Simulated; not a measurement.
Entries from a set of simulations; values are calculated unless marked as measured.

```cif
data_ir13pd
_symmetry_space_group_name_H-M 'P 1'
_symmetry_Int_Tables_number 1
_cell_length_a 2.7149
_cell_length_b 2.7149
_cell_length_c 69.0271
_cell_angle_alpha 90.000
_cell_angle_beta 90.000
_cell_angle_gamma 90.000
_cell_volume 508.76
loop_
_atom_site_label
_atom_site_type_symbol
_atom_site_fract_x
_atom_site_fract_y
_atom_site_fract_z
_atom_site_occupancy
Ir1 Ir 0.00000 0.00000 0.10141 1
Ir2 Ir 0.50000 0.50000 0.12922 1
Ir3 Ir 0.00000 0.00000 0.15703 1
Ir4 Ir 0.50000 0.50000 0.18484 1
Ir5 Ir 0.00000 0.00000 0.21265 1
Ir6 Ir 0.50000 0.50000 0.24046 1
Ir7 Ir 0.00000 0.00000 0.26827 1
Ir8 Ir 0.50000 0.50000 0.29609 1
Ir9 Ir 0.00000 0.00000 0.32390 1
Ir10 Ir 0.50000 0.50000 0.35171 1
Ir11 Ir 0.00000 0.00000 0.37952 1
Ir12 Ir 0.50000 0.50000 0.40733 1
Ir13 Ir 0.00000 0.00000 0.43514 1
Pd14 Pd 0.50000 0.50000 0.46350 1
Pd15 Pd 0.00000 0.00000 0.49243 1
Ir16 Ir 0.00000 0.00000 0.56486 1
Ir17 Ir 0.50000 0.50000 0.59267 1
Ir18 Ir 0.00000 0.00000 0.62048 1
Ir19 Ir 0.50000 0.50000 0.64829 1
Ir20 Ir 0.00000 0.00000 0.67610 1
Ir21 Ir 0.50000 0.50000 0.70391 1
Ir22 Ir 0.00000 0.00000 0.73173 1
Ir23 Ir 0.50000 0.50000 0.75954 1
Ir24 Ir 0.00000 0.00000 0.78735 1
Ir25 Ir 0.50000 0.50000 0.81516 1
Ir26 Ir 0.00000 0.00000 0.84297 1
Ir27 Ir 0.50000 0.50000 0.87078 1
Ir28 Ir 0.00000 0.00000 0.89859 1
_calc_subject 'Ir(100) + 2 layers Pd(100) / 5.0 Å vacuum / Ir(100) under bias'
_calc_method 'plane-wave DFT, PBE, PAW files; density and current solved under bias between two reservoirs (Landauer), atoms on ideal sites; PAW set soft_1 (and 1 further level or step)'
_calc_program 'unnamed code'
_calc_settings_of_one_run 'cutoff 420 eV, 7×7×1 k-mesh, Fermi-Dirac occupations, smearing width 0.1 eV, lead face Ir(100), overlayer Pd(100), overlayer layers 2, gap 5 A, plane to plane, PAW set soft 1'
_calc_cost '1 run, 32 min in all on 4 threads of Arm Neoverse V1, shared host (the runs of this entry)'
_calc_notes 'The program’s warnings: xc potential rough in thin density. On every other k-point the current differs by up to 8.1 % (at -1 V), a sign, though no proof, that the mesh serves. Spin-orbit coupling is left out, which matters for Ir.'
_calc_conductance_at_0_v '5.6e13 S/m²'
_calc_current_density_at_minus_1_v '-7.23e13 A/m²'
_calc_current_density_at_minus_0p5_v '-3.29e13 A/m²'
_calc_current_density_at_0p5_v '2.79e13 A/m²'
_calc_current_density_at_1_v '6.28e13 A/m²'
_calc_voltage_drop_at_1_v '0.973 V'
```

[Logs are printed without paths, hosts, clocks, repeated set-up lines and the standing remarks that a program may print on its own settings, such as how far it seeks lower states.]

[Hosts, paths, dates, database ids (printed as entryN), source tags and the programs' standing remarks are cut or masked in the printed files.]
